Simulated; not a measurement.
**Simulated STM of Fe monolayer on Ta(100), started antiferromagnetic**

Aim: Tersoff-Hamann images and vacuum spectra of Fe monolayer on Ta(100), started antiferromagnetic.

Calculated with an electronic-structure code; plane-wave DFT, PBE, built-in PAW, in the first sound run; inputs show where later runs differ.

Most raw output is cut from this account.

In doubt: warnings of the run leave room for a lower electronic state, so energies may not be the lowest and differences between runs may mislead.

## 1. The structure

The cell holds 12 atoms: 10 Ta and 2 Fe. Its edges and angles: a = 4.681 Å, b = 4.681 Å, c = 25.053 Å, α = 90.0°, β = 90.0°, γ = 90.0°. Vacuum lies along c.

## 2. Relaxing the slab

The structure is relaxed first, because levels and dipoles at a surface follow the positions of the outer atoms.

Contents of input.yaml:

```yaml
crystal:
  lattice:
    - [4.6810468915, 0.0, 0.0]
    - [0.0, 4.6810468915, 0.0]
    - [0.0, 0.0, 25.0530352941]
  atoms:
    - { symbol: Ta, position: [0.0, 0.5, 0.3392802469] }
    - { symbol: Ta, position: [0.5, 0.0, 0.3392802469] }
    - { symbol: Ta, position: [0.0, 0.0, 0.4053401067] }
    - { symbol: Ta, position: [0.5, 0.5, 0.4053401067] }
    - { symbol: Ta, position: [0.0, 0.5, 0.4713999666] }
    - { symbol: Ta, position: [0.5, 0.0, 0.4713999666] }
    - { symbol: Ta, position: [0.0, 0.0, 0.5374598264] }
    - { symbol: Ta, position: [0.5, 0.5, 0.5374598264] }
    - { symbol: Ta, position: [0.0, 0.5, 0.6035196862] }
    - { symbol: Ta, position: [0.5, 0.0, 0.6035196862] }
    - { symbol: Fe, position: [0.0, 0.0, 0.6607197531], spin: 3.0 }
    - { symbol: Fe, position: [0.5, 0.5, 0.6607197531], spin: -3.0 }
magnetization:
  spin_polarized: true
kpoints:
  mp_grid: { grid: [6, 6, 1] }
hamiltonian:
  xc: pbe
scf:
  occupations: { method: fermi_dirac, width: 0.1 }
  convergence: { dr2_threshold: 1.0e-08 }
efield:
  axis: 3
  dipole_correction: true
  ramp_position: 0.97
  ramp_width: 0.06
relax:
  f_tol: 0.015
  max_steps: 90
  constraints: [{ sites: [0, 1, 2, 3] }]
output:
  write_potential: true
  write_density: true
  volumetric_format: npy
```

Run with:

```sh
dft run input.yaml --threads 4 --pin off --max-ram 6144MiB --backend cpu --events-out ev --progress --plain --runs-dir out
```

Wall time 63 s (4 threads of AMD EPYC 9R45, shared host); peak memory 1.9 GiB.

Relaxation path:

```tsv
step	energy less that of the first step (eV)	largest force component (eV/Å)
1	0.0000	1.1693
2	-0.3319	0.6873
3	-0.3961	0.0907
4	-0.4042	0.0408
5	-0.4053	0.0035
```

The run keeps the 8 symmetry operations that it works with, so distortions that break them were not tested.

The atoms that moved most (Å):

```tsv
atom	dx	dy	dz	length
Fe12	0.000	0.000	-0.272	0.272
Fe11	0.000	0.000	-0.272	0.272
Ta9	0.000	0.000	0.045	0.045
Ta10	0.000	0.000	0.045	0.045
Ta6	0.000	0.000	-0.023	0.023
Ta5	0.000	0.000	-0.023	0.023
```

Final coordinates:

```cif
data_structure
_symmetry_space_group_name_H-M 'P 1'
_symmetry_Int_Tables_number 1
_cell_length_a 4.6810
_cell_length_b 4.6810
_cell_length_c 25.0530
_cell_angle_alpha 90.000
_cell_angle_beta 90.000
_cell_angle_gamma 90.000
_cell_volume 548.97
loop_
_atom_site_label
_atom_site_type_symbol
_atom_site_fract_x
_atom_site_fract_y
_atom_site_fract_z
_atom_site_occupancy
Ta1 Ta 0.00000 0.50000 0.33928 1
Ta2 Ta 0.50000 0.00000 0.33928 1
Ta3 Ta 0.00000 0.00000 0.40534 1
Ta4 Ta 0.50000 0.50000 0.40534 1
Ta5 Ta 0.00000 0.50000 0.47050 1
Ta6 Ta 0.50000 0.00000 0.47050 1
Ta7 Ta 0.00000 0.00000 0.53731 1
Ta8 Ta 0.50000 0.50000 0.53731 1
Ta9 Ta 0.00000 0.50000 0.60530 1
Ta10 Ta 0.50000 0.00000 0.60530 1
Fe11 Fe 0.00000 0.00000 0.64986 1
Fe12 Fe 0.50000 0.50000 0.64986 1
```

Numbers from this step:

```yaml
energy_at_zero_smearing: -108276.3791 eV
work_function_upper_face: 4.125 eV
work_function_lower_face: 3.980 eV
dipole_along_the_normal: -0.01745 e·Å
step_between_the_vacuum_levels: 0.1441 eV
```

Site moment by atom:

```tsv
atom	site moment (μB)
Ta1	0.00
Ta2	0.00
Ta3	-0.01
Ta4	0.01
Ta5	0.00
Ta6	0.00
Ta7	0.05
Ta8	-0.05
Ta9	0.00
Ta10	0.00
Fe11	1.81
Fe12	-1.81
```

The relaxation took 5 steps and lowered the energy by 0.41 eV; the largest force on the free atoms ends at 0.0035 eV/Å.

The work function of the upper face is 4.12 eV.

## 3. Band densities for the images

This step: plane-wave DFT, PBE, built-in PAW; Tersoff-Hamann images.

In the Tersoff-Hamann model the current follows the density of the states between the Fermi level and the bias, at the tip's place. That density is a faint tail, so the mesh is dense, empty bands are added and converged tightly, and narrow windows give the spectrum.

Contents of input.yaml:

```yaml
crystal:
  lattice:
    - [4.6810468915, 0.0, 0.0]
    - [0.0, 4.6810468915, 0.0]
    - [0.0, 0.0, 25.0530352941]
  atoms:
    - { symbol: Ta, position: [0.0, 0.5, 0.3392802469] }
    - { symbol: Ta, position: [0.5, 0.0, 0.3392802469] }
    - { symbol: Ta, position: [0.0, 0.0, 0.4053401067] }
    - { symbol: Ta, position: [0.5, 0.5, 0.4053401067] }
    - { symbol: Ta, position: [0.0, 0.5, 0.4704993869] }
    - { symbol: Ta, position: [0.5, 0.0, 0.4704993869] }
    - { symbol: Ta, position: [0.0, 0.0, 0.537312762] }
    - { symbol: Ta, position: [0.5, 0.5, 0.5373127582] }
    - { symbol: Ta, position: [0.0, 0.5, 0.6052987863] }
    - { symbol: Ta, position: [0.5, 0.0, 0.6052987863] }
    - { symbol: Fe, position: [0.0, 0.0, 0.6498617394], spin: 3.0 }
    - { symbol: Fe, position: [0.5, 0.5, 0.6498617113], spin: -3.0 }
magnetization:
  spin_polarized: true
kpoints:
  mp_grid: { grid: [14, 14, 1] }
hamiltonian:
  xc: pbe
scf:
  occupations: { method: fermi_dirac, width: 0.05 }
  convergence: { dr2_threshold: 1.0e-09 }
  n_extra_bands: 25
efield:
  axis: 3
  dipole_correction: true
  ramp_position: 0.97
  ramp_width: 0.06
output:
  band_densities:
    - { e_range: [-0.3, 0] }
    - { e_range: [-1.0, 0] }
    - { e_range: [-2.0, 0] }
    - { e_range: [0, 0.3] }
    - { e_range: [0, 1.0] }
    - { e_range: [0, 2.0] }
    - { e_range: [-2.0, -1.8] }
    - { e_range: [-1.8, -1.6] }
    - { e_range: [-1.6, -1.4] }
    - { e_range: [-1.4, -1.2] }
    - { e_range: [-1.2, -1.0] }
    - { e_range: [-1.0, -0.8] }
    - { e_range: [-0.8, -0.6] }
    - { e_range: [-0.6, -0.4] }
    - { e_range: [-0.4, -0.2] }
    - { e_range: [-0.2, 0.0] }
    - { e_range: [0.0, 0.2] }
    - { e_range: [0.2, 0.4] }
    - { e_range: [0.4, 0.6] }
    - { e_range: [0.6, 0.8] }
    - { e_range: [0.8, 1.0] }
    - { e_range: [1.0, 1.2] }
    - { e_range: [1.2, 1.4] }
    - { e_range: [1.4, 1.6] }
    - { e_range: [1.6, 1.8] }
    - { e_range: [1.8, 2.0] }
  band_residual_tolerance: 0.0001
  dos: { projected: true, e_range: [-5, 4] }
  write_potential: true
  write_density: true
  volumetric_format: npy
```

Wall time 78 s (4 threads); peak memory 4.5 GiB.

This step gave:

```
energy at zero smearing        : -108276.3747 eV
work function, upper face      : 4.094 eV
work function, lower face      : 4.008 eV
dipole along the normal        : -0.01037 e·Å
decay constant at -0.3 V       : 1.130 Å⁻¹
decay constant at -1 V         : 1.152 Å⁻¹
decay constant at -2 V         : 1.166 Å⁻¹
decay constant at +0.3 V       : 1.076 Å⁻¹
decay constant at +1 V         : 1.007 Å⁻¹
decay constant at +2 V         : 1.007 Å⁻¹
step between the vacuum levels : 0.08565 eV
```

Tip height over the top atom over a1 and a2. Constant current at the density 2.672e-04 e/Å^3, sample bias +0.3 V, tip polarisation 0.4 along the up spin.

Values in Å, 16 rows by 16 columns:
```
3.19 3.18 3.15 3.11 3.06 3.01 2.96 2.92 2.91 2.92 2.96 3.01 3.06 3.11 3.15 3.18
3.16 3.15 3.13 3.09 3.05 3.00 2.95 2.92 2.91 2.92 2.95 3.00 3.05 3.09 3.13 3.15
3.12 3.11 3.09 3.06 3.02 2.98 2.94 2.92 2.91 2.92 2.94 2.98 3.02 3.06 3.09 3.11
3.07 3.06 3.05 3.02 2.99 2.96 2.94 2.92 2.92 2.92 2.94 2.96 2.99 3.02 3.05 3.06
3.01 3.01 3.00 2.98 2.96 2.94 2.93 2.92 2.92 2.92 2.93 2.94 2.96 2.98 3.00 3.01
2.96 2.96 2.95 2.94 2.94 2.93 2.93 2.93 2.93 2.93 2.93 2.93 2.94 2.94 2.95 2.96
2.92 2.92 2.92 2.92 2.92 2.92 2.93 2.93 2.93 2.93 2.93 2.92 2.92 2.92 2.92 2.92
2.91 2.91 2.91 2.91 2.92 2.92 2.93 2.93 2.93 2.93 2.93 2.92 2.92 2.91 2.91 2.91
2.92 2.92 2.92 2.92 2.92 2.92 2.93 2.93 2.93 2.93 2.93 2.92 2.92 2.92 2.92 2.92
2.96 2.96 2.95 2.94 2.94 2.93 2.93 2.93 2.93 2.93 2.93 2.93 2.94 2.94 2.95 2.96
3.01 3.01 3.00 2.98 2.96 2.94 2.93 2.92 2.92 2.92 2.93 2.94 2.96 2.98 3.00 3.01
3.07 3.06 3.05 3.02 2.99 2.96 2.94 2.92 2.92 2.92 2.94 2.96 2.99 3.02 3.05 3.06
3.12 3.11 3.09 3.06 3.02 2.98 2.94 2.92 2.91 2.92 2.94 2.98 3.02 3.06 3.09 3.11
3.16 3.15 3.13 3.09 3.05 3.00 2.95 2.92 2.91 2.92 2.95 3.00 3.05 3.09 3.13 3.15
3.19 3.18 3.15 3.11 3.06 3.01 2.96 2.92 2.91 2.92 2.96 3.01 3.06 3.11 3.15 3.18
3.20 3.19 3.16 3.12 3.07 3.01 2.96 2.92 2.91 2.92 2.96 3.01 3.07 3.12 3.16 3.19
```
Columns: a1 from 0 to 0.938; rows upwards: a2 from 0 to 0.938.

Tip height over the top atom over a1 and a2. Constant current at the density 1.075e-03 e/Å^3, sample bias +1 V, tip polarisation 0.4 along the up spin.

Ten even steps from '0' (2.91 Å) to '9' (3.10 Å):
```
9986531000135689
8876432111234678
7665432222234566
5544433333334445
3333344555443333
1122345666543221
0012356777653210
0012356777653210
0012356777653210
1122345666543221
3333344555443333
5544433333334445
7665432222234566
8876432111234678
9986531000135689
9987531000135789
```
Columns: a1 from 0 to 0.938; rows upwards: a2 from 0 to 0.938.

Tip height over the top atom over a1 and a2. Constant current at the density 1.575e-03 e/Å^3, sample bias +2 V.

Ten even steps from '_' (2.85 Å) to '@' (3.11 Å):
```
@@@@%%##++--::______::--++##%%@@
%%%%##**++==::::..::::==++**##%%
####****++====------====++****##
++++++++++++++++++++++++++++++++
----====++****######****++====--
..::::==++**##%%%%%%##**++==::::
____::--++##%%@@@@@@%%##++--::__
____..--++##%%@@@@@@%%##++--..__
____::--++##%%@@@@@@%%##++--::__
..::::==++**##%%%%%%##**++==::::
----====++****######****++====--
++++++++++++++++++++++++++++++++
####****++====------====++****##
%%%%##**++==::::..::::==++**##%%
@@@@%%##++--::______::--++##%%@@
@@@@%%##++--..______..--++##%%@@
```
Columns: a1 from 0 to 0.938; rows upwards: a2 from 0 to 0.938.

Tip height over the top atom over a1 and a2. Constant current at the density 4.309e-04 e/Å^3, sample bias -2 V, tip polarisation 0.4 along the up spin.

Ten even steps from '_' (2.95 Å) to '@' (3.10 Å):
```
@@@@%%##++--::..__..::--++##%%@@
%%%%##**==--::..__..::--==**##%%
####**++--::..______..::--++**##
++++==----::..______..::----==++
------::::..__________..::::----
::::::....______________....::::
......______________________....
________________________________
......______________________....
::::::....______________....::::
------::::..__________..::::----
++++==----::..______..::----==++
####**++--::..______..::--++**##
%%%%##**==--::..__..::--==**##%%
@@@@%%##++--::..__..::--++##%%@@
@@@@%%##++--::..__..::--++##%%@@
```
Columns: a1 from 0 to 0.938; rows upwards: a2 from 0 to 0.938.

Density over a1 and a2. Constant height 4.5 Å over the top atom, sample bias -1 V.

Ten even steps from '0' (7.92 × 1e-6 e/Å³) to '9' (7.97 × 1e-6 e/Å³):
```
1235666545666532
2367777656777763
4578987666789875
5679997656799976
6678987545789876
5677776323677776
4566653212356665
4456542101245654
4566653212356665
5677776323677776
6678987545789876
5679997656799976
4578987666789875
2367777656777763
1235666545666532
0124565444565421
```
Columns: a1 from 0 to 0.938; rows upwards: a2 from 0 to 0.938.

Table of local density of states 4 A over the top atom by energy, zero at the Fermi level; values in e/(Å³ eV):

```tsv
energy (eV)	mean over the cell	over the first top atom	over the second top atom	over Fe (atom 11)	over Ta (atom 9)
-1.90	8.7e-6	1.1e-5	1.1e-5	1.1e-5	7.7e-6
-1.70	5.2e-6	5.7e-6	5.7e-6	5.7e-6	4.8e-6
-1.50	9.0e-6	7.7e-6	7.7e-6	7.7e-6	1.0e-5
-1.30	1.8e-5	1.7e-5	1.7e-5	1.7e-5	1.9e-5
-1.10	4.6e-5	4.8e-5	4.8e-5	4.8e-5	4.4e-5
-0.90	2.8e-5	2.8e-5	2.8e-5	2.8e-5	2.8e-5
-0.70	3.0e-5	2.9e-5	2.9e-5	2.9e-5	3.1e-5
-0.50	2.1e-5	2.2e-5	2.2e-5	2.2e-5	2.1e-5
-0.30	1.7e-5	1.7e-5	1.7e-5	1.7e-5	1.6e-5
-0.10	3.1e-5	3.2e-5	3.2e-5	3.2e-5	2.9e-5
0.10	1.0e-4	1.1e-4	1.1e-4	1.1e-4	9.5e-5
0.30	1.7e-4	1.8e-4	1.8e-4	1.8e-4	1.6e-4
0.50	1.4e-4	1.5e-4	1.5e-4	1.5e-4	1.3e-4
0.70	2.0e-4	2.1e-4	2.1e-4	2.1e-4	1.9e-4
0.90	1.3e-4	1.4e-4	1.4e-4	1.4e-4	1.2e-4
1.10	5.2e-5	5.9e-5	5.9e-5	5.9e-5	4.5e-5
1.30	6.1e-5	7.1e-5	7.1e-5	7.1e-5	4.8e-5
1.50	7.5e-5	1.0e-4	1.0e-4	1.0e-4	4.6e-5
1.70	7.6e-5	1.1e-4	1.1e-4	1.1e-4	4.4e-5
1.90	6.9e-5	7.7e-5	7.7e-5	7.7e-5	6.1e-5
```

Table of spin polarisation of the vacuum states at 4 A by energy, zero at the Fermi level:

```tsv
energy (eV)	mean over the cell	over the first top atom	over the second top atom	over Fe (atom 11)	over Ta (atom 9)
-1.90	1.7e-6	0.731	-0.731	0.731	2.7e-6
-1.70	1.0e-6	0.512	-0.512	0.512	1.7e-6
-1.50	-6.5e-7	0.132	-0.132	0.132	-1.2e-7
-1.30	-2.6e-6	0.185	-0.185	0.185	-2.6e-6
-1.10	-7.9e-7	0.239	-0.239	0.239	-1.0e-6
-0.90	-4.1e-7	-0.0372	0.0372	-0.0372	-2.1e-7
-0.70	1.8e-6	0.283	-0.283	0.283	1.7e-6
-0.50	2.5e-6	0.460	-0.460	0.460	2.8e-6
-0.30	-1.9e-6	0.365	-0.365	0.365	-1.5e-6
-0.10	3.7e-6	0.617	-0.617	0.617	3.9e-6
0.10	1.3e-6	0.777	-0.777	0.777	1.6e-6
0.30	3.4e-6	0.151	-0.151	0.151	3.6e-6
0.50	-2.4e-6	0.229	-0.229	0.229	-2.8e-6
0.70	2.3e-7	-0.145	0.145	-0.145	3.4e-7
0.90	-1.5e-6	-0.386	0.386	-0.386	-1.1e-6
1.10	-1.2e-6	-0.354	0.354	-0.354	-1.3e-6
1.30	-1.1e-6	-0.470	0.470	-0.470	-1.7e-6
1.50	-2.2e-6	-0.987	0.987	-0.987	-1.1e-6
1.70	-2.1e-7	-0.785	0.785	-0.785	-2.2e-6
1.90	8.1e-7	-0.646	0.646	-0.646	2.4e-6
```

States from -1 to 0 eV. Table of planar mean of the window's density by height over the top atom:

```tsv
height over the top atom (Å)	planar mean of the window's density (e/Å³)
1.50	0.00723
1.75	0.00417
2.00	0.00237
2.25	0.00135
2.50	7.7e-4
2.75	4.4e-4
3.00	2.5e-4
3.25	1.4e-4
3.50	8.0e-5
3.75	4.5e-5
4.00	2.5e-5
4.25	1.4e-5
4.50	8.0e-6
4.75	4.4e-6
5.00	2.5e-6
5.25	1.4e-6
5.50	7.7e-7
5.75	4.3e-7
6.00	2.4e-7
6.25	1.4e-7
6.50	7.7e-8
6.75	4.3e-8
7.00	2.5e-8
```

Projected DOS per atom over height of the atomic layer and energy from the Fermi level. Layers: Ta2 Ta2 Ta2 Ta2 Ta2 Fe2 from below.

Ten even steps from '_' (0.12 states/eV) to '@' (4.27 states/eV), each cell a mean:
```
..::::::::__
..::--::::__
....::..::__
::......::__
==....__--..
..______::::
::____....::
==..__....::
##::..::..--
::....::::==
::..::::..==
--::--::::++
----==::::--
----::::::--
::::..::::@@
__......::==
..::..::::--
::::::::::::
__........__
__........__
____......__
____________
```
Columns: height of the atomic layer (Å) from 8.5 to 16.3 (not evenly spaced); rows upwards: energy from the Fermi level (eV) from -4.97 to 3.78.

Site moment by atom:

```tsv
atom	site moment (μB)
Ta1	0.00
Ta2	0.00
Ta3	-0.01
Ta4	0.01
Ta5	0.00
Ta6	0.00
Ta7	0.07
Ta8	-0.07
Ta9	0.00
Ta10	0.00
Fe11	1.85
Fe12	-1.85
```

Spin density in the ca plane at fractional y = 0.000, with atoms of Ta and Fe within 0.2 Å of it.

Ten even steps from '0' (0.0 e/Å³) to '9' (3.3 e/Å³), each cell a mean:
```
00000000000000000000001552000000000000000000
00000000000000000000000000000000000000000000
00000000000000000000000000000000000000000000
00000000000000000000000000000000000000000000
00000000000000000000000000000000000000000000
00000000000000000000000000000000000000000000
00000000000000000000000000000000000000000000
00000000000000000000000000000000000000000000
00000000000000000000000000000000000000000000
00000000000000000000000000000000000000000000
00000000000000000000000221000000000000000000
00000000000000000000002993000000000000000000
```
Columns run along c (16.0 Å, from fractional 0.31 to 0.95 of the cell), rows up along a (4.7 Å). Atoms in or near the plane, at fractional coordinates: Ta at (0.34, 0.50), Ta at (0.41, 0.00), Ta at (0.47, 0.50), Ta at (0.54, 0.00), Ta at (0.61, 0.50), Fe at (0.65, 0.00).

Band density in the ca plane at fractional y = 0.000, with atoms of Ta and Fe within 0.2 Å of it.

Ten steps, logarithmic in the rise over the least value, from '0' (0.0 Å⁻³) to '9' (1.1 Å⁻³), each cell a mean:
```
00001232211111233321125896310000000000000000
00111222221112334321123554210000000000000000
11112211122112223222222221100000000000000000
12222211112222222222222110000000000000000000
23333211012332111223333100000000000000000000
33234310012221111112223100000000000000000000
33333210012232111122233100000000000000000000
22332211112222222223332110000000000000000000
11222211112222222222222111000000000000000000
00111221221112233322122332100000000000000000
00011232221112334321124775210000000000000000
00000232211111222321126996310000000000000000
```
Columns run along c (16.0 Å, from fractional 0.31 to 0.95 of the cell), rows up along a (4.7 Å). Atoms in or near the plane, at fractional coordinates: Ta at (0.34, 0.50), Ta at (0.41, 0.00), Ta at (0.47, 0.50), Ta at (0.54, 0.00), Ta at (0.61, 0.50), Fe at (0.65, 0.00).

[end of part 1 of 2]

[Logs are printed without paths, hosts, clocks, repeated set-up lines and the standing remarks that a program may print on its own settings, such as how far it seeks lower states.]

[Hosts, paths, dates, database ids (printed as entryN), source tags and the programs' standing remarks are cut or masked in the printed files.]
